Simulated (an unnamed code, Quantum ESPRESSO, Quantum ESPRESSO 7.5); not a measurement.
# STM maps of honeycomb InP, 1 layer

Aim: filled- and empty-state images of honeycomb InP, 1 layer in the Tersoff-Hamann picture.

Calculated with Quantum ESPRESSO 7.5; plane-wave DFT, PBE, GBRV ultrasoft pseudopotentials (geometry and cross-check by the unnamed code with PAW datasets; geometry under PBE).

### 1. Set-up

The cell holds 2 atoms: 1 P and 1 In. Cell: a = 4.250 Å, b = 4.250 Å, c = 16.500 Å, α = 90.0°, β = 90.0°, γ = 120.0°. It derives from InP. Vacuum lies along c.

This sheet is a model structure: its symmetry is held, and its stability is not tested here.

### 2. Relaxation with the unnamed code

A relaxation in the unnamed code fixes the structure of this slab for the runs on it.

File input.yaml:

```yaml
crystal:
  lattice:
    - [4.25, 0.0, 0.0]
    - [-2.125, 3.6806079661, 0.0]
    - [0.0, 0.0, 16.5]
  atoms:
    - { symbol: P, position: [0.6666666667, 0.3333333333, 0.4848484848] }
    - { symbol: In, position: [0.3333333333, 0.6666666667, 0.5151515152] }
kpoints:
  mp_grid: { grid: [6, 6, 1] }
hamiltonian:
  xc: pbe
scf:
  occupations: { method: fermi_dirac, width: 0.05 }
  convergence: { dr2_threshold: 1.0e-08 }
relax:
  f_tol: 0.02
output:
  write_potential: true
  write_density: true
  volumetric_format: npy
```

Run with:

```
$ dft run input.yaml --threads 2 --pin off --max-ram 4096MiB --backend cpu --events-out ev --progress --plain --runs-dir out
```

Numbers of over 12 decimals in the logs are rounded to 6 here.

What it wrote:

```text
Engine: dft, x86_64-unknown-linux-gnu
Pseudopotentials: kind: paw
Pseudopotential: P, paw, valence charge 5, recommended cutoff 420 eV (normal), P.paw
Pseudopotential: In, paw, valence charge 13, recommended cutoff 420 eV (normal), In.paw
Functional definition: PBE
  parameter kappa = 0.804
  parameter beta = 0.066725
  exchange = pbe_x(kappa = kappa, mu = beta*pi^2/3)
  correlation = pbe_c(beta = beta)
Crystal: 2 atoms, lattice volume = 258.103 Å³
Basis set: ecut = 420 eV, 5053 PW (Γ), exchange–correlation on 60×60×240 points (8 copies of the dense FFT grid, shifted against one another)
Bands: 13, of which v1, the nominal top of the filled ones, is band 9 counted from 1 (8 counted from 0)
Symmetry: 6 space group operations
Space group: P3m1 (ITA 156), of the structure as read, at distance tolerance 6.4e-5 Å
k-points: 7 of 36 (time reversal used)
Non-local potential: P, projectors of the file, l = 0: 2, l = 1: 2, l = 2: 2
Non-local potential: In, projectors of the file, l = 0: 2, l = 1: 2, l = 2: 2, l = 3: 2
PAW form: soft (Blöchl's): semilocal exchange-correlation on the pseudo side does not see the compensation charge
PAW one-centre angular grid: P, 110 points (default); XC on 64 Gauss nodes
PAW one-centre angular grid: In, 590 points (default); XC on 64 Gauss nodes
Initial density: superposition of atomic densities (neutral atoms: chi_scale 0, normalization atom), corrected by the library's trained network
Initial wavefunctions: pseudopotential atomic-orbital guess
Functional: x = pbe(κ = 0.804, μ = 0.219515), c = pbe(β = 0.066725)
SCF iter   1: F=—  HF=-6353.128477 eV  |F-HF|=—  |Δ(HF+E_count)|=         —  Δρ=1.89e-3  dr2=1.89e-2  ethr=1.77e-3  ⟨swp⟩=7.6  Hψ=686  notcnv=0
preconditioner: auto → Resta (q_TF=auto, 1.750 Å⁻¹)  ε∞=1.5  [insulator: Δε(μ)=0.891 eV  Ē_g=13.824 eV  σ=0.050 eV  W_gap=1.00  n_scr=26 (ndim 8)  ℏωp=9.8 eV  f_vac=0.707  D(μ)=0.00/eV (n_scr^D=0)  ε∞_Penn≈1.5  vacuum switching on, ρ_ref=1.4e-2 e/Å³]
SCF iter   2: F=—  HF=-6353.127088 eV  |F-HF|=—  |Δ(HF+E_count)|=   1.39e-3  Δρ=7.74e-4  dr2=2.47e-3  ethr=1.05e-4  ⟨swp⟩=2.1  Hψ=237  notcnv=0
SCF iter   3: F=—  HF=-6353.127998 eV  |F-HF|=—  |Δ(HF+E_count)|=   9.10e-4  Δρ=3.64e-4  dr2=9.23e-4  ethr=1.37e-5  ⟨swp⟩=3.0  Hψ=164  notcnv=0
SCF iter   4: F=—  HF=-6353.128318 eV  |F-HF|=—  |Δ(HF+E_count)|=   3.19e-4  Δρ=1.53e-4  dr2=1.54e-4  ethr=5.13e-6  ⟨swp⟩=3.4  Hψ=182  notcnv=0
SCF iter   5: F=—  HF=-6353.128360 eV  |F-HF|=—  |Δ(HF+E_count)|=   4.26e-5  Δρ=3.96e-5  dr2=4.77e-6  ethr=8.55e-7  ⟨swp⟩=2.9  Hψ=180  notcnv=0
SCF iter   6: F=—  HF=-6353.128311 eV  |F-HF|=—  |Δ(HF+E_count)|=   4.95e-5  Δρ=1.08e-5  dr2=2.76e-7  ethr=2.65e-8  ⟨swp⟩=2.0  Hψ=122  notcnv=0
SCF iter   7: F=—  HF=-6353.128312 eV  |F-HF|=—  |Δ(HF+E_count)|=   7.68e-7  Δρ=2.65e-6  dr2=1.41e-8  ethr=1.53e-9  ⟨swp⟩=3.0  Hψ=163  notcnv=0
SCF iter   8: F=-6353.128312 eV  HF=-6353.128312 eV  |F-HF|=2.70e-9  |Δ(HF+E_count)|=   3.33e-8  Δρ=5.76e-7  dr2=7.22e-10  ethr=5.56e-11  ⟨swp⟩=9.1  Hψ=555  notcnv=0
SCF 1 converged in 8 iterations: F = -6353.128312 eV  dr2 = 7.22e-10
  greatest PAW one-centre occupation: 0.982 electrons in one spin orbital (limit 2), on the In atom at site 1 (counted from 0), in its partial waves of l = 2
relax step   1: F+E_penalty+E_count = -6353.12831154 eV  Δ(F+E_penalty+E_count) = +0.000e0 eV  max|allowed force component| = 2.777e-2 eV/Å  Δτ_max = 0.0000 Å  (8 SCF iters, accepted)
Initial density: handed on by an earlier stage of this run
Initial wavefunctions: those handed on with the density
iter 1 solved again at ethr=3.70e-7 eV; its pass at ethr=3.10e-3 eV (dr2=6.67e-5 eV) is discarded
SCF iter   1: F=—  HF=-6353.128612 eV  |F-HF|=—  |Δ(HF+E_count)|=         —  Δρ=1.51e-4  dr2=6.78e-5  ethr=3.70e-7  ⟨swp⟩=2.7  Hψ=397  notcnv=0
preconditioner: auto → Resta (q_TF=auto, 1.750 Å⁻¹)  ε∞=1.5  [insulator: Δε(μ)=0.918 eV  Ē_g=13.814 eV  σ=0.050 eV  W_gap=1.00  n_scr=26 (ndim 8)  ℏωp=9.8 eV  f_vac=0.707  D(μ)=0.00/eV (n_scr^D=0)  ε∞_Penn≈1.5  vacuum switching on, ρ_ref=1.4e-2 e/Å³]
SCF iter   2: F=—  HF=-6353.128593 eV  |F-HF|=—  |Δ(HF+E_count)|=   1.86e-5  Δρ=6.49e-5  dr2=8.13e-6  ethr=3.70e-7  ⟨swp⟩=2.1  Hψ=112  notcnv=0
SCF iter   3: F=—  HF=-6353.128530 eV  |F-HF|=—  |Δ(HF+E_count)|=   6.29e-5  Δρ=1.58e-5  dr2=7.80e-7  ethr=4.52e-8  ⟨swp⟩=3.0  Hψ=158  notcnv=0
SCF iter   4: F=—  HF=-6353.128530 eV  |F-HF|=—  |Δ(HF+E_count)|=   5.37e-8  Δρ=3.48e-6  dr2=4.22e-8  ethr=4.33e-9  ⟨swp⟩=2.1  Hψ=117  notcnv=0
SCF iter   5: F=—  HF=-6353.128530 eV  |F-HF|=—  |Δ(HF+E_count)|=   1.83e-8  Δρ=1.95e-6  dr2=3.68e-8  ethr=5.56e-11  ⟨swp⟩=9.9  Hψ=585  notcnv=0
SCF iter   6: F=-6353.128530 eV  HF=-6353.128530 eV  |F-HF|=1.38e-10  |Δ(HF+E_count)|=   6.05e-9  Δρ=4.50e-7  dr2=7.04e-10  ethr=5.56e-11  ⟨swp⟩=8.6  Hψ=666  notcnv=0
SCF 2 converged in 6 iterations: F = -6353.128530 eV  dr2 = 7.04e-10
relax step   2: F+E_penalty+E_count = -6353.12853035 eV  Δ(F+E_penalty+E_count) = -2.188e-4 eV  max|allowed force component| = 9.138e-3 eV/Å  Δτ_max = 0.0060 Å  (6 SCF iters, accepted)
NSCF: frozen V_eff on 7 k-points
the band table was solved once a step of the walk had ended and its energy, with any forces and stress, was formed, with the checks that follow a solve (718 applications of the Hamiltonian). They found nothing against the state; the energy, forces and stress were not computed again (output.eigenvalues in the input reference)
SCF converged after 6 iterations
Free energy (F): -6353.128530 eV
Harris-Foulkes:  -6353.128530 eV  (|F-HF|=1.38e-10)
Internal energy: -6353.128522 eV  (E = F + TS)
E sigma→0 (E₀):  -6353.128526 eV
Entropy (-TS):   -0.000009 eV (-0.004 meV/atom)
Fermi energy:    -2.364614 eV
--- Per-component energies (eV) ---
  E_band       = -221.715351
  E_kinetic    = 310.229427
  E_local      = -5315.341645  (includes V_loc(G=0)·N_el)
  E_nonlocal   = 400.928948
  E_hartree    = 2425.386452
  E_xc         = -275.051858
  E_vxc        = -157.609913  (∫ρ·V_xc dr)
  E_paw        = -4724.126738  (= ΣΔE_a)
  E_vpaw       = -310.694981  (= ΣTr[D̂ρ^β])
  E_aug_tail   = 0.000029  (compensation charges beyond the density's cutoff)
  E_ewald      = 824.846863
  E_smearing   = -0.000009  (= −TS)
  E_closure    = -0.000000  (closes the sum)
  Σ components = -6353.128530   (vs F -6353.128530, Δ=0.00e0)
--- Forces (eV/Å), atoms counted from 1 ---
  atom   1  P     -0.00000000     0.00000000     0.00913874
  atom   2  In     0.00000000    -0.00000000    -0.00913778
  max |Σ_I F_I| component: 9.59e-7 eV/Å
--- Band table (eV; the first three rows and the last of 7) ---
  k-point 0: bands = [... 5 lower, -12.8551, -4.7543, -3.0914, -3.0914, -1.9250, 0.7719, 2.0440, 2.0440]
  k-point 1: bands = [... 5 lower, -12.6313, -5.2508, -4.1092, -3.4818, -0.6971, 0.8924, 1.9144, 2.4231]
  k-point 2: bands = [... 5 lower, -12.0496, -7.0530, -4.0889, -3.6371, -0.5753, 0.3636, 2.5146, 3.3900]
  k-point 6: bands = [... 5 lower, -11.3985, -7.9604, -5.6556, -2.8399, -0.7000, 2.4258, 2.5866, 3.9216]
--- Relaxed structure (2 steps of the walk, 2 accepted, 0 SCFs on fresh bases) ---
  F+E_penalty+E_count = -6353.12853035 eV   max|allowed force component| = 9.138e-3 eV/Å
  atoms:
    - { symbol: P, position: [0.666667, 0.333333, 0.485209] }
    - { symbol: In, position: [0.333333, 0.666667, 0.514791] }
```

Run time: 2.7 s. Hardware: 2 threads of Intel Xeon 6975P-C (Granite Rapids), shared host; peak memory 0.48 GiB.

The steps of the relaxation:

```csv
step,energy less that of the first step (eV),largest force component (eV/Å)
1,0.0000,0.0278
2,-0.0002,0.0091
```

The relaxed structure:

```
P In
1.0
     4.25000    0.00000    0.00000
    -2.12500    3.68061    0.00000
     0.00000    0.00000   16.50000
P In
1 1
Direct
  0.66667 0.33333 0.48521
  0.33333 0.66667 0.51479
```

Read from the output:

```
free energy         : -6353.1285 eV
Fermi energy        : -2.365 eV
gap by band count   : 0.9149 eV
symmetry operations : 6
```

### 3. Ground state

The faces differ, yet the run goes without a dipole correction: the window maps sit close to the surface, but its vacuum levels are no clean work functions.

Level of this step: plane-wave DFT, PBE, GBRV ultrasoft pseudopotentials (Quantum ESPRESSO 7.5).

File scf.in:

```
&control
  prefix = 'scf'
  outdir = './out'
  pseudo_dir = './pseudo'
  calculation = 'scf'
  tprnfor = .true.
/
&system
  ibrav = 0
  nat = 2
  ntyp = 2
  ecutwfc = 40
  ecutrho = 200
  occupations = 'smearing'
  smearing = 'gaussian'
  degauss = 0.01
/
&electrons
  conv_thr = 1e-07
  mixing_beta = 0.4
  electron_maxstep = 120
  mixing_mode = 'local-TF'
/
ATOMIC_SPECIES
  P   30.9738  p_pbe_v1.5.uspp.F.UPF
  In  114.8180  in_pbe_v1.4.uspp.F.UPF
CELL_PARAMETERS angstrom
  4.25000000000932 0.00000000000000 0.00000000000000
  -2.12500000000466 3.68060796609193 0.00000000000000
  0.00000000000000 0.00000000000000 16.50000000000000
ATOMIC_POSITIONS crystal
  P   0.666666666667 0.333333333333 0.485209336853
  In  0.333333333333 0.666666666667 0.514790663147
K_POINTS automatic
  6 6 1 0 0 0
```

Run with:

```
$ OMP_NUM_THREADS=1 mpirun -n 2 pw.x -nk 2 -in scf.in > scf.out
```

What it wrote:

```text
Program PWSCF v.7.5 starts
[citation notice left out]

     Parallel version (MPI & OpenMP), running on       2 processor cores
     Number of MPI processes:                 2
     Threads/MPI process:                     1

     MPI processes distributed on     1 nodes
[...]
Current dimensions of program PWSCF are:
     Max number of different atomic species (ntypx) = 10
     Max number of k-points (npk) =  40000
     Max angular momentum in pseudopotentials (lmaxx) =  4
     Message from routine setup:
     using ibrav=0 with symmetry is DISCOURAGED, use correct ibrav instead

     K-points division:     npool     =       2
     Subspace diagonalization in iterative solution of the eigenvalue problem:
     a serial algorithm will be used

     G-vector sticks info
     --------------------
     sticks:   dense  smooth     PW     G-vecs:    dense   smooth      PW
     Sum         889     721    211                83097    59453    9469

     Using Slab Decomposition

     bravais-lattice index     =            0
     lattice parameter (alat)  =       8.0313  a.u.
     unit-cell volume          =    1741.7629 (a.u.)^3
     number of atoms/cell      =            2
     number of atomic types    =            2
     number of electrons       =        18.00
     number of Kohn-Sham states=           13
     kinetic-energy cutoff     =      40.0000  Ry
     charge density cutoff     =     200.0000  Ry
     scf convergence threshold =      1.0E-07
     mixing beta               =       0.4000
     number of iterations used =            8  local-TF  mixing
     Exchange-correlation=  SLA  PW   PBX  PBC
                           (   1   4   3   4   0   0   0)

     celldm(1)=   8.031336  celldm(2)=   0.000000  celldm(3)=   0.000000
     celldm(4)=   0.000000  celldm(5)=   0.000000  celldm(6)=   0.000000

     crystal axes: (cart. coord. in units of alat)
               a(1) = (   1.000000   0.000000   0.000000 )
               a(2) = (  -0.500000   0.866025   0.000000 )
               a(3) = (   0.000000   0.000000   3.882353 )

     reciprocal axes: (cart. coord. in units 2 pi/alat)
               b(1) = (  1.000000  0.577350 -0.000000 )
               b(2) = (  0.000000  1.154701  0.000000 )
               b(3) = (  0.000000 -0.000000  0.257576 )

     PseudoPot. # 1 for P  read from file:
     ./pseudo/p_pbe_v1.5.uspp.F.UPF
     Pseudo is Ultrasoft + core correction, Zval =  5.0
     Generated by new atomic code, or converted to UPF format
     Using radial grid of  903 points,  6 beta functions with:
                l(1) =   0
                l(2) =   0
                l(3) =   1
                l(4) =   1
                l(5) =   2
                l(6) =   2
     Q(r) pseudized with  8 coefficients,  rinner =    1.300   1.300   1.300
                                                       1.300   1.300

     PseudoPot. # 2 for In read from file:
     ./pseudo/in_pbe_v1.4.uspp.F.UPF
     Pseudo is Ultrasoft + core correction, Zval = 13.0
     Generated by new atomic code, or converted to UPF format
     Using radial grid of  889 points,  6 beta functions with:
                l(1) =   0
                l(2) =   0
                l(3) =   1
                l(4) =   1
                l(5) =   2
                l(6) =   2
     Q(r) pseudized with  6 coefficients,  rinner =    1.400   1.400   1.400
                                                       1.400   1.400

     atomic species   valence    mass     pseudopotential
     P                 5.00    30.97380     P ( 1.00)
     In               13.00   114.81800     In( 1.00)

      6 Sym. Ops. (no inversion) found

   Cartesian axes

     site n.     atom                  positions (alat units)
         1        P      tau(   1) = (   0.5000000   0.2886751   1.8837539  )
         2        In     tau(   2) = (  -0.0000000   0.5773503   1.9985990  )

     number of k points=     7  Gaussian smearing, width (Ry)=  0.0100
                       cart. coord. in units 2pi/alat
        k(    1) = (   0.0000000   0.0000000   0.0000000), wk =   0.0555556
        k(    2) = (   0.0000000   0.1924501   0.0000000), wk =   0.3333333
        k(    3) = (   0.0000000   0.3849002   0.0000000), wk =   0.3333333
        k(    4) = (   0.0000000  -0.5773503   0.0000000), wk =   0.1666667
        k(    5) = (   0.1666667   0.2886751   0.0000000), wk =   0.3333333
        k(    6) = (   0.1666667   0.4811252   0.0000000), wk =   0.6666667
        k(    7) = (   0.3333333   0.5773503   0.0000000), wk =   0.1111111

     Dense  grid:    83097 G-vectors     FFT dimensions: (  40,  40, 144)

     Smooth grid:    59453 G-vectors     FFT dimensions: (  36,  36, 125)

     Initial potential from superposition of free atoms

     starting charge      16.4998, renormalised to      18.0000

     negative rho (up, down):  3.567E-04 0.000E+00
     Starting wfcs are   13 randomized atomic wfcs

     Self-consistent Calculation

     iteration #  1     ecut=    40.00 Ry     beta= 0.40
     Davidson diagonalization with overlap
     ethr =  1.00E-02,  avg # of iterations =  7.7

     negative rho (up, down):  1.487E-02 0.000E+00

     total energy              =    -149.23417450 Ry
     estimated scf accuracy    <       2.56573275 Ry

     iteration #  2     ecut=    40.00 Ry     beta= 0.40
[...]
negative rho (up, down):  5.312E-02 0.000E+00

[...]
total energy              =    -148.82253496 Ry
     estimated scf accuracy    <       0.98845086 Ry

     iteration #  3     ecut=    40.00 Ry     beta= 0.40
[...]
negative rho (up, down):  6.903E-02 0.000E+00

[...]
total energy              =    -148.97201311 Ry
     estimated scf accuracy    <       0.07055928 Ry

     iteration #  4     ecut=    40.00 Ry     beta= 0.40
[...]
negative rho (up, down):  7.752E-02 0.000E+00

[...]
total energy              =    -148.96778875 Ry
     estimated scf accuracy    <       0.02825286 Ry

     iteration #  5     ecut=    40.00 Ry     beta= 0.40
[...]
negative rho (up, down):  7.657E-02 0.000E+00

[...]
total energy              =    -148.97114603 Ry
     estimated scf accuracy    <       0.01148691 Ry

     iteration #  6     ecut=    40.00 Ry     beta= 0.40
[...]
negative rho (up, down):  5.496E-02 0.000E+00

[...]
total energy              =    -148.96614010 Ry
     estimated scf accuracy    <       0.01002493 Ry

     iteration #  7     ecut=    40.00 Ry     beta= 0.40
[...]
negative rho (up, down):  4.245E-02 0.000E+00

[...]
total energy              =    -148.96522274 Ry
     estimated scf accuracy    <       0.00307215 Ry

     iteration #  8     ecut=    40.00 Ry     beta= 0.40
[...]
negative rho (up, down):  1.677E-02 0.000E+00

[...]
total energy              =    -148.96405463 Ry
     estimated scf accuracy    <       0.00171764 Ry

     iteration #  9     ecut=    40.00 Ry     beta= 0.40
[...]
negative rho (up, down):  1.020E-02 0.000E+00

[...]
total energy              =    -148.96417519 Ry
     estimated scf accuracy    <       0.00055281 Ry

     iteration # 10     ecut=    40.00 Ry     beta= 0.40
[...]
negative rho (up, down):  1.598E-03 0.000E+00

[...]
total energy              =    -148.96414806 Ry
     estimated scf accuracy    <       0.00013346 Ry

     iteration # 11     ecut=    40.00 Ry     beta= 0.40
[...]
c_bands:  1 eigenvalues not converged
[...]
negative rho (up, down):  4.854E-04 0.000E+00

[...]
total energy              =    -148.96415893 Ry
     estimated scf accuracy    <       0.00005789 Ry

     iteration # 12     ecut=    40.00 Ry     beta= 0.40
[...]
negative rho (up, down):  3.182E-04 0.000E+00

[...]
total energy              =    -148.96416385 Ry
     estimated scf accuracy    <       0.00001395 Ry

     iteration # 13     ecut=    40.00 Ry     beta= 0.40
[...]
negative rho (up, down):  2.698E-04 0.000E+00

[...]
total energy              =    -148.96416678 Ry
     estimated scf accuracy    <       0.00000171 Ry

     iteration # 14     ecut=    40.00 Ry     beta= 0.40
[...]
negative rho (up, down):  1.809E-04 0.000E+00

[...]
total energy              =    -148.96416709 Ry
     estimated scf accuracy    <       0.00000096 Ry

     iteration # 15     ecut=    40.00 Ry     beta= 0.40
[...]
negative rho (up, down):  1.889E-04 0.000E+00

[...]
End of self-consistent calculation

          k = 0.0000 0.0000 0.0000 (  7365 PWs)   bands (ev):

   -16.9490 -16.8191 -16.8191 -16.7318 -16.7318 -12.8596  -4.7599  -3.0845
    -3.0845  -1.9314   0.7685   2.1343   2.3274

          k = 0.0000 0.1925 0.0000 (  7422 PWs)   bands (ev):

   -16.9405 -16.8261 -16.8082 -16.7367 -16.7264 -12.6352  -5.2520  -4.1101
    -3.4775  -0.7017   0.8892   1.9061   2.3558

          k = 0.0000 0.3849 0.0000 (  7456 PWs)   bands (ev):

   -16.9367 -16.8283 -16.7925 -16.7453 -16.7083 -12.0518  -7.0546  -4.0888
    -3.6405  -0.5758   0.3616   2.5040   3.3676

          k = 0.0000-0.5774 0.0000 (  7434 PWs)   bands (ev):

   -16.9414 -16.8240 -16.7878 -16.7487 -16.6957 -11.6267  -7.9582  -4.3427
    -3.1825  -0.8731  -0.0802   3.3191   3.9251

          k = 0.1667 0.2887 0.0000 (  7424 PWs)   bands (ev):

   -16.9313 -16.8328 -16.7959 -16.7422 -16.7157 -12.2235  -6.5044  -4.3036
    -3.7862  -0.0973   1.1566   1.8087   2.6450

          k = 0.1667 0.4811 0.0000 (  7455 PWs)   bands (ev):

   -16.9276 -16.8306 -16.7912 -16.7458 -16.7039 -11.6456  -7.7270  -5.0123
    -3.1543  -0.5333   1.0074   3.0176   3.4219

[...]
the Fermi energy is    -2.3801 ev

!    total energy              =    -148.96416734 Ry
     estimated scf accuracy    <       0.00000006 Ry
     smearing contrib. (-TS)   =      -0.00000001 Ry
     internal energy E=F+TS    =    -148.96416733 Ry

     The total energy is F=E-TS. E is the sum of the following terms:
     one-electron contribution =    -343.87054354 Ry
     hartree contribution      =     177.88007173 Ry
     xc contribution           =     -43.59882173 Ry
     ewald contribution        =      60.62512620 Ry

     convergence has been achieved in  15 iterations

     negative rho (up, down):  1.889E-04 0.000E+00

     Forces acting on atoms (cartesian axes, Ry/au):

     atom    1 type  1   force =     0.00000000    0.00000000    0.00051428
     atom    2 type  2   force =    -0.00000000   -0.00000000   -0.00051428

     Total force =     0.000727     Total SCF correction =     0.000317
     SCF correction compared to forces is large: reduce conv_thr to get better values

[...]
=------------------------------------------------------------------------------=
   JOB DONE.
=------------------------------------------------------------------------------=
```

Numbers from this step:

| Item | Value |
| --- | --- |
| free energy | -2026.7607 eV |
| Fermi energy | -2.380 eV |

(Part 1 of 3 ends here.)

[Logs are printed without paths, hosts, clocks, repeated set-up lines and the standing remarks that a program may print on its own settings, such as how far it seeks lower states.]

[Hosts, paths, dates, database ids (printed as entryN), source tags and the programs' standing remarks are cut or masked in the printed files.]

[Maps of the electrostatic potential energy from the unnamed code leave out the sawtooth potential of an applied field or a dipole correction, so their vacuum need not be flat; planar profiles and work functions include it.]
